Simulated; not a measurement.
# Ir(111) with 4 thermally displaced layers, 2x2: scattering by thermal displacements

How much do lattice vibrations at 80 K scatter the electrons of Ir? Layers with random displacements are laid between perfect leads, and the resistance is followed against their length.

Calculated with an electronic-structure code; plane-wave DFT, PBE, PAW files; ballistic transport by layer matching (Landauer), zero bias; PAW set soft_1.

## Step 1: Starting point

The cell holds 40 atoms: 40 Ir. Cell: a = 5.430 Å, b = 5.430 Å, c = 22.222 Å, α = 93.5°, β = 86.5°, γ = 120.0°. It derives from Ir. Regions: lead, 24 atoms (24 Ir); scattering region, 16 atoms (16 Ir). The structure is stacked along c, and the current runs across the ab planes.

## Step 2: With 4 displaced layers

Each atom of 4 layers is moved at random, by amounts drawn from a normal law 0.0236 Å wide in each direction from the Debye model (420 K) at 80 K. The layers about the cell's end stay perfect and serve as the lead. Disorder leaves little or no symmetry, which makes such runs dear. Energies from -0.05 to 0.05 eV in steps of 0.05 eV are too few for the program's thermal sum, so it prints no conductance; for a metal the transmission near the Fermi level serves, at a fraction of the cost.

File input.yaml:

```yaml
crystal:
  lattice:
    - [5.4297315514, 0.0, 0.0]
    - [-2.7148657757, 4.7022854592, 0.0]
    - [1.3574328878, -0.7837142432, 22.1667862353]
  atoms:
    - { symbol: Ir, position: [0.9916666667, 0.0083333333, 0.05] }
    - { symbol: Ir, position: [0.9916666667, 0.5083333333, 0.05] }
    - { symbol: Ir, position: [0.4916666667, 0.0083333333, 0.05] }
    - { symbol: Ir, position: [0.4916666667, 0.5083333333, 0.05] }
    - { symbol: Ir, position: [0.1416666667, 0.3583333333, 0.15] }
    - { symbol: Ir, position: [0.1416666667, 0.8583333333, 0.15] }
    - { symbol: Ir, position: [0.6416666667, 0.3583333333, 0.15] }
    - { symbol: Ir, position: [0.6416666667, 0.8583333333, 0.15] }
    - { symbol: Ir, position: [0.2916666667, 0.2083333333, 0.25] }
    - { symbol: Ir, position: [0.2916666667, 0.7083333333, 0.25] }
    - { symbol: Ir, position: [0.7916666667, 0.2083333333, 0.25] }
    - { symbol: Ir, position: [0.7916666667, 0.7083333333, 0.25] }
    - { symbol: Ir, position: [0.9417679208, 0.057784393, 0.3506812911] }
    - { symbol: Ir, position: [0.9407149804, 0.5557111324, 0.3503846701] }
    - { symbol: Ir, position: [0.4498294643, 0.062958048, 0.3492513561] }
    - { symbol: Ir, position: [0.4346007867, 0.5552150197, 0.3500439632] }
    - { symbol: Ir, position: [0.0812413424, 0.4070152183, 0.4486745816] }
    - { symbol: Ir, position: [0.0871778121, 0.9055478641, 0.4496635152] }
    - { symbol: Ir, position: [0.5960912048, 0.4135386136, 0.4498632629] }
    - { symbol: Ir, position: [0.5958709687, 0.9050597916, 0.4503739416] }
    - { symbol: Ir, position: [0.2459579966, 0.2586729686, 0.5492090545] }
    - { symbol: Ir, position: [0.2364768493, 0.7560769386, 0.5502342468] }
    - { symbol: Ir, position: [0.7367856261, 0.2572561139, 0.5498306141] }
    - { symbol: Ir, position: [0.7444907974, 0.7594728295, 0.5503780507] }
    - { symbol: Ir, position: [0.8883630869, 0.1078223385, 0.6508340047] }
    - { symbol: Ir, position: [0.8947271984, 0.6022877048, 0.6516105344] }
    - { symbol: Ir, position: [0.3994240102, 0.1122983977, 0.6502813318] }
    - { symbol: Ir, position: [0.3936116322, 0.6159926772, 0.6520853517] }
    - { symbol: Ir, position: [0.0416666667, 0.4583333333, 0.75] }
    - { symbol: Ir, position: [0.0416666667, 0.9583333333, 0.75] }
    - { symbol: Ir, position: [0.5416666667, 0.4583333333, 0.75] }
    - { symbol: Ir, position: [0.5416666667, 0.9583333333, 0.75] }
    - { symbol: Ir, position: [0.1916666667, 0.3083333333, 0.85] }
    - { symbol: Ir, position: [0.1916666667, 0.8083333333, 0.85] }
    - { symbol: Ir, position: [0.6916666667, 0.3083333333, 0.85] }
    - { symbol: Ir, position: [0.6916666667, 0.8083333333, 0.85] }
    - { symbol: Ir, position: [0.8416666667, 0.1583333333, 0.95] }
    - { symbol: Ir, position: [0.8416666667, 0.6583333333, 0.95] }
    - { symbol: Ir, position: [0.3416666667, 0.1583333333, 0.95] }
    - { symbol: Ir, position: [0.3416666667, 0.6583333333, 0.95] }
kpoints:
  mp_grid: { grid: [5, 5, 1] }
hamiltonian:
  xc: pbe
  pseudopotentials: { kind: paw, paw: { folder: soft_1 } }
scf:
  occupations: { method: fermi_dirac, width: 0.1 }
output:
  transmission:
    leads: [[0, 4]]
    kmesh: [10, 10]
    e_range: [-0.05, 0.05]
    de: 0.05
  write_potential: true
  write_density: true
  volumetric_format: npy
  elf: true
```

Launch:

```bash
$ dft run input.yaml --threads 8 --pin off --max-ram 15360MiB --backend cpu --events-out ev --progress --plain --runs-dir out
```

Numbers of over 12 decimals in the logs are rounded to 6 here.

The log of the run:

```text
Engine: dft, aarch64-unknown-linux-gnu
Pseudopotentials: kind: paw
Pseudopotential: Ir, paw, valence charge 17, recommended cutoff 420 eV (normal), soft_1/Ir.paw
Functional definition: PBE
  parameter kappa = 0.804
  parameter beta = 0.066725
  exchange = pbe_x(kappa = kappa, mu = beta*pi^2/3)
  correlation = pbe_c(beta = beta)
Crystal: 40 atoms, lattice volume = 565.966 Å³
Basis set: ecut = 420 eV, 11009 PW (Γ)
Bands: 408, of which v1, the nominal top of the filled ones, is band 340 counted from 1 (339 counted from 0)
Symmetry: 1 space group operations
Space group: P1 (ITA 1), of the structure as read, at distance tolerance 8.3e-5 Å
k-points: 13 of 25 (time reversal used)
Non-local potential: Ir, projectors of the file, l = 0: 3, l = 1: 2, l = 2: 2, l = 3: 1
PAW form: soft (Blöchl's): semilocal exchange-correlation on the pseudo side does not see the compensation charge
PAW one-centre angular grid: Ir, 590 points (default); XC on 64 Gauss nodes
Initial density: superposition of atomic densities (chi_scale 0.1, normalization cell)
Initial wavefunctions: pseudopotential atomic-orbital guess
Functional: x = pbe(κ = 0.804, μ = 0.219515), c = pbe(β = 0.066725)
SCF iter   1: F=—  HF=-477476.637308 eV  |F-HF|=—  |Δ(HF+E_count)|=         —  Δρ=4.94e-2  dr2=9.78e0  ethr=3.10e-3  ⟨swp⟩=5.0  Hψ=17149  notcnv=0  defer=26
preconditioner: auto → Kerker (q_TF=auto, 2.813 Å⁻¹)  [metal: Δε(μ)=0.019 eV  Ē_g=7.086 eV  σ=0.100 eV  W_gap=0.05  n_scr=228 (ndim 8)  ℏωp=29.6 eV  f_vac=0.000  D(μ)=32.65/eV (n_scr^D=320)]
SCF iter   2: F=—  HF=-477474.372540 eV  |F-HF|=—  |Δ(HF+E_count)|=    2.26e0  Δρ=2.71e-2  dr2=2.86e0  ethr=1.44e-3  ⟨swp⟩=2.0  Hψ=6425  notcnv=0  defer=254
SCF iter   3: F=—  HF=-477473.555535 eV  |F-HF|=—  |Δ(HF+E_count)|=   8.17e-1  Δρ=3.19e-3  dr2=2.04e-2  ethr=4.20e-4  ⟨swp⟩=2.1  Hψ=7927  notcnv=0  defer=254
SCF iter   4: F=—  HF=-477473.562604 eV  |F-HF|=—  |Δ(HF+E_count)|=   7.07e-3  Δρ=5.50e-4  dr2=1.74e-3  ethr=3.00e-6  ⟨swp⟩=2.0  Hψ=8132  notcnv=0  defer=254
SCF iter   5: F=—  HF=-477473.562294 eV  |F-HF|=—  |Δ(HF+E_count)|=   3.10e-4  Δρ=8.99e-5  dr2=2.71e-5  ethr=2.55e-7  ⟨swp⟩=2.8  Hψ=9702  notcnv=0  defer=254
SCF iter   6: F=—  HF=-477473.563074 eV  |F-HF|=—  |Δ(HF+E_count)|=   7.80e-4  Δρ=1.93e-5  dr2=2.86e-6  ethr=3.99e-9  ⟨swp⟩=1.6  Hψ=6287  notcnv=0  defer=254
SCF iter   7: F=—  HF=-477473.563074 eV  |F-HF|=—  |Δ(HF+E_count)|=   2.24e-7  Δρ=2.62e-6  dr2=2.09e-7  ethr=4.20e-10  ⟨swp⟩=1.0  Hψ=5050  notcnv=0  defer=254
SCF iter   8: F=-477473.563074 eV  HF=-477473.563074 eV  |F-HF|=1.32e-8  |Δ(HF+E_count)|=   2.10e-9  Δρ=6.20e-7  dr2=1.42e-8  ethr=1.47e-11  ⟨swp⟩=7.0  Hψ=12636  notcnv=0
SCF 1 converged in 8 iterations: F = -477473.563074 eV  dr2 = 1.42e-8
  greatest PAW one-centre occupation: 1.000 electrons in one spin orbital (limit 2), on the Ir atom at site 28 (counted from 0), in its partial waves of l = 0
transmission: 212 of 2080 steps passed
transmission: 420 of 2080 steps passed
[...]
transmission: 2080 of 2080 steps passed
SCF converged after 8 iterations
Free energy (F): -477473.563074 eV
Harris-Foulkes:  -477473.563074 eV  (|F-HF|=1.32e-8)
Internal energy: -477472.403304 eV  (E = F + TS)
E sigma→0 (E₀):  -477472.983189 eV
Entropy (-TS):   -1.159770 eV (-28.994 meV/atom)
Fermi energy:    25.824062 eV
--- Per-component energies (eV) ---
  E_band       = -3318.561675
  E_kinetic    = 21620.963253
  E_local      = -43944.523005  (includes V_loc(G=0)·N_el)
  E_nonlocal   = 7595.485235
  E_hartree    = 16458.001868
  E_xc         = -9223.558163
  E_vxc        = -10286.737828  (∫ρ·V_xc dr)
  E_paw        = -370606.833137  (= ΣΔE_a)
  E_vpaw       = -11219.773068  (= ΣTr[D̂ρ^β])
  E_aug_tail   = 0.013735  (compensation charges beyond the density's cutoff)
  E_ewald      = -99371.953089
  E_smearing   = -1.159770  (= −TS)
  E_closure    = 0.000000  (closes the sum)
  Σ components = -477473.563074   (vs F -477473.563074, Δ=0.00e0)
--- Band table (eV; the first three rows and the last of 13) ---
  k-point 0: bands = [... 336 lower, 26.6768, 26.6998, 26.7012, 26.7069, 26.7087, 26.7111, 26.7123, 26.7142, ... 64 higher]
  k-point 1: bands = [... 336 lower, 26.1005, 26.1199, 26.1362, 26.1567, 26.1800, 26.2265, 26.2470, 26.2703, ... 64 higher]
  k-point 2: bands = [... 336 lower, 25.1368, 25.1681, 25.2034, 25.3420, 25.3617, 25.3710, 25.4917, 25.5047, ... 64 higher]
  k-point 12: bands = [... 336 lower, 25.7375, 25.7917, 25.8247, 25.8506, 25.8615, 25.8781, 25.8986, 25.9307, ... 64 higher]
--- Transmission ---
  basis      : 223 plane waves across, 40 finite elements along
  points     : 52, standing for a mesh of 10 x 10
  energies   : 3 from -0.050000 to 0.050000 eV about the Fermi level, 0.050000 eV apart; the leads are filled to 0.000000 eV, and channels, transmission and decay are at 0.000000 eV
  crystal 0  : Ir4, at the sites [0, 4], period 2.2167 Å, over 13.30 Å; its Hamiltonian steps by up to 3.3 meV
    offset         : up to 0.0000 Å between an atom of the period and one for which it stands
    channels       : 5.780000e0 a spin
    conductance    : none, the energies end too early or step too widely for 300 K: set another output.transmission.e_range or a lower de, or, where they end at an eighth of basis.ecutwfc, a higher one
  junction   : crystal 0 to crystal 0, 0.70 to 20.65 Å
    transmission   : 5.686576e0 a spin
    conductance    : none, the energies end too early or step too widely for 300 K: set another output.transmission.e_range or a lower de, or, where they end at an eighth of basis.ecutwfc, a higher one
```

Wall time 7.8 min (8 threads of Arm Neoverse N1, shared host); peak memory 8.4 GiB.

In the SCF lines HF is the Harris–Foulkes energy and dr2 the Hartree energy of the density residual, in eV; the loop may stop once dr2 is under the threshold and the program's other checks hold. Hψ counts applications of the Hamiltonian.

Numbers from this step:

```
free energy                                    : -477473.5631 eV
energy at zero smearing                        : -477472.9832 eV
Fermi energy                                   : 25.82 eV
cell area                                      : 25.53 Å²
transmission per spin nearest the Fermi level  : 5.687
open channels per spin nearest the Fermi level : 5.78
step of the lead's potential                   : 3.3 meV
```

Per spin. The transmission, zone mean by energy, zero at the Fermi level:

```
energy (eV)  transmission, zone mean
    -0.0500                     5.80
     0.0000                     5.69
     0.0500                     5.98
```

Per spin. Open channels, zone mean, lead against energy, zero at the Fermi level:

```
energy (eV)  open channels, zone mean, lead
    -0.0500                             5.9
     0.0000                            5.78
     0.0500                            6.14
```

Transmission over k1 and k2. At 0.0000 eV from the Fermi level.

Values, 10 rows by 10 columns:
```
5.92 5.86 4.95 3.94 4.94 5.87 5.92 5.91 5.85 5.92
4.95 4.95 5.91 6.83 6.78 5.89 4.94 4.95 5.84 5.84
4.94 3.97 6.79 4.94 4.95 4.94 6.79 3.97 4.95 5.91
5.91 4.95 6.76 4.95 7.92 7.92 4.95 6.78 4.96 5.91
5.92 5.85 5.92 4.92 7.92 7.93 7.92 4.92 5.92 5.85
5.91 5.91 4.96 6.78 4.95 7.92 7.92 4.95 6.76 4.95
4.94 5.91 4.95 3.97 6.79 4.94 4.95 4.94 6.79 3.97
4.95 5.84 5.84 4.95 4.94 5.89 6.78 6.83 5.91 4.95
5.92 5.92 5.85 5.91 5.92 5.87 4.94 3.94 4.95 5.86
5.94 5.93 4.95 4.94 5.92 5.94 5.92 4.94 4.95 5.93
```
Columns: k1 (b1) from -0.5 to 0.4; rows upwards: k2 (b2) from -0.5 to 0.4.

Open channels over k1 and k2. At 0.0000 eV from the Fermi level.

Ten even steps from '0' (4.00) to '9' (8.00):
```
5520255555
2257752255
2072227025
5272992725
5552999255
5527299272
2520722270
2552257752
5555552025
5522555225
```
Columns: k1 (b1) from -0.5 to 0.4; rows upwards: k2 (b2) from -0.5 to 0.4.

ELF in the ca plane at fractional y = 0.616, with atoms of Ir within 0.2 Å of it. It is the smooth field of the valence electrons, not physical close to the nuclei.

Ten even steps from '0' (0.16) to '9' (0.59), each cell a mean:
```
33211122232698962333200023332598973322211123
34332465333479952333310123332597883233210013
22233699843234422233322233223379973322210023
22233699952333211233223367633234433323322223
34332598743323221233223368842233322257533323
33221233233367632333322256533223322357633324
22210123333699952333311122223378743334432223
33211122233698962333200023332598973322211123
34332465333479952333210122332597883233210013
22233699843334422223322233223489973322210023
22233699952333321123223367633335533323322223
34332598743323321233233468842334332257533323
33221243233468732333323356533334333357633324
22210123333699962333311123223378853334432223
```
Columns run along c (16.0 Å, from fractional 0.14 to 0.86 of the cell), rows up along a (5.4 Å). Atoms in or near the plane, at fractional coordinates: Ir at (0.65, 0.89), Ir at (0.65, 0.39).

Valence density in the ca plane at fractional y = 0.616, with atoms of Ir within 0.2 Å of it. It is the smooth field of the valence electrons, not physical close to the nuclei.

Values in e/Å³, 8 rows by 16 columns, each cell a mean:
```
0.4 0.3 0.9 0.5 4.4 3.3 0.4 0.3 0.2 0.4 1.2 7.9 1.8 0.4 0.3 0.3
0.4 0.6 4.5 1.3 0.8 0.7 0.5 0.5 0.5 1.0 0.7 4.1 1.1 0.5 0.3 0.3
0.4 0.5 3.5 1.2 0.6 0.4 0.5 0.7 1.0 2.4 0.4 0.5 0.4 1.5 0.7 0.7
0.5 0.3 0.5 0.5 3.6 2.4 0.4 0.4 0.4 0.9 0.5 2.0 0.6 1.3 0.7 0.7
0.4 0.3 0.9 0.5 4.6 3.4 0.4 0.3 0.2 0.3 1.2 7.8 1.8 0.4 0.3 0.3
0.4 0.6 4.5 1.3 0.9 0.8 0.4 0.4 0.5 0.9 0.7 4.6 1.2 0.5 0.3 0.3
0.4 0.5 3.5 1.2 0.6 0.5 0.5 0.6 1.0 2.5 0.4 0.6 0.4 1.5 0.7 0.7
0.5 0.3 0.5 0.5 3.8 2.6 0.4 0.4 0.5 1.0 0.6 2.3 0.6 1.3 0.7 0.7
```
Columns run along c (16.0 Å, from fractional 0.14 to 0.86 of the cell), rows up along a (5.4 Å). Atoms in or near the plane, at fractional coordinates: Ir at (0.65, 0.89), Ir at (0.65, 0.39).

Electrostatic potential energy in the ca plane at fractional y = 0.616, with atoms of Ir within 0.2 Å of it. With pseudopotentials it is smooth inside the atoms' cores, unlike the true potential.

Ten even steps from '0' (-42 eV) to '9' (27 eV), each cell a mean:
```
99999999998400048999999999999500037999999999
99999855789731369999999999999500027999999999
99998510379977799998999987899731148999999999
99998400269999999987899853589986789987799998
99999732479988999987899742479999999864579987
99999977899743589998899865689988899864479976
98999999998400159999999998899842379986789987
99999999998400048999999999999510037999999999
99999855789621269999999999999500027999999999
99998510379976789999999987899730148999999999
99998400269999999988899853589976689987799998
99999632479988899987899742479999999864579987
99999977899743589998899864589987899864479976
98999999998400158999999988899742369986789987
```
Columns run along c (16.0 Å, from fractional 0.14 to 0.86 of the cell; values clipped at the 3rd and 97th percentile), rows up along a (5.4 Å). Atoms in or near the plane, at fractional coordinates: Ir at (0.65, 0.89), Ir at (0.65, 0.39).

Over the solved energies the transmission per spin lies between 5.69 and 5.98, out of 5.94 channels of the lead on average (up to 6.14).

[end of part 1 of 2]

[Logs are printed without paths, hosts, clocks, repeated set-up lines and the standing remarks that a program may print on its own settings, such as how far it seeks lower states.]

[Hosts, paths, dates, database ids (printed as entryN), source tags and the programs' standing remarks are cut or masked in the printed files.]
